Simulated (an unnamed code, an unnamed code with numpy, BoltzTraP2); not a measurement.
## CsH (invented, started as zincblende): Seebeck coefficient, 300 K against p-type doping, fitted and tested on a withheld row

System: CsH (invented, started as zincblende), 1 Cs and 1 H in the cell, space group F-43m. Cell as run: a = 4.950, b = 4.950, c = 4.950 Å, angles 60.0, 60.0, 60.0°, 2 atoms. From the study “CsH (invented, started as zincblende): band edges, effective masses and transport”.

Method: DFT PBE, scalar-relativistic, plane waves, PAW (unnamed code). Settings shared by all rows: cutoff 420 eV. Semilocal functionals usually give gaps that are too small, and light masses that are too light along with them. Spin–orbit coupling is left out, which can shift and split bands of the heavier elements. The structure was built on a prototype and is not known to exist; its stability against other structures was not tested.

Boltzmann transport in rigid bands with a constant relaxation time, without phonon drag. Mean of the diagonal.

Results; the value marked ? is withheld:

```
p-type doping (cm⁻³)  Seebeck coefficient, 300 K (μV/K)
            1.000e17                             1017.9
            1.000e18                              819.4
            3.000e18                              724.8
            1.000e19                              621.0
            3.000e19                              526.3
            1.000e20                              422.6
            3.000e20                                  ?
            1.000e21                              224.1
```

What Seebeck coefficient, 300 K should the row at p-type doping = 3.000e20 cm⁻³ hold? Fit a suitable law to the other rows.

**Law.** For a non-degenerate semiconductor the Seebeck coefficient moves by (k/e) ln 10 = 198 μV/K for each decade of carriers, a straight line in log10 n. Only rows with |S| over 200 μV/K (a picked bound, near the onset of degeneracy) and past any maximum of |S| are used. In symbols, S = c0 + c1 log10 n, with Seebeck coefficient, 300 K in μV/K.

**Fit.** Least squares on 7 rows: the means are 18.9934 for log10 n and 622.3 for the value; the sums about the means are Sxx = 10.5008 and Sxy = -2083.8. So c1 = Sxy/Sxx = -198.443 and c0 = 622.3 − c1 × 18.9934 = 4391.41.

```
p-type doping (cm⁻³)  log10 n  computed      fit  computed − fit
            1.000e17       17    1017.9  1017.88            0.02
            1.000e18       18     819.4   819.44           -0.04
            3.000e18   18.477     724.8   724.78            0.02
            1.000e19       19     621.0   620.99            0.01
            3.000e19   19.477     526.3   526.34           -0.04
            1.000e20       20     422.6   422.55            0.05
            1.000e21       21     224.1   224.11           -0.01
```

The slope is -198 μV/K a decade, 100 % of the non-degenerate 198.

**Prediction.** At p-type doping = 3.000e20 cm⁻³, log10 n = 20.477, so the law predicts 327.89 μV/K. The computed value is 328.0 μV/K, 0.11 above the prediction (under 0.1 % of it). The row lies between fitted rows, so this is an interpolation. The miss is 3.6 times the rms residual of the fit, 0.03.

Wall times in the study that this comes from, which may hold more runs than are used here (unnamed code, PBE, CsH, 2 atoms, k-mesh 6×6×6, cutoff 420 eV), all on 2 threads of Arm Neoverse N1, shared host:

| run | dense mesh | runs | wall time |
| --- | --- | --- | --- |
| SCF | – | 1 | 1.5 s |
| cell relaxation | – | 5 | 3.4 to 7.8 s each |
| SCF, dense-mesh levels and bands, from a saved state | 16×16×16 | 1 | 13 s |
| SCF and states at listed k-points, from a saved state | – | 1 | 9 s |

[Launcher and loader lines and one remark on files are left out of these logs.]

[Logs are printed without paths, hosts, clocks, repeated set-up lines and the standing remarks that a program may print on its own settings, such as how far it seeks lower states.]

[Hosts, paths, dates, database ids (printed as entryN), source tags and the programs' standing remarks are cut or masked in the printed files.]
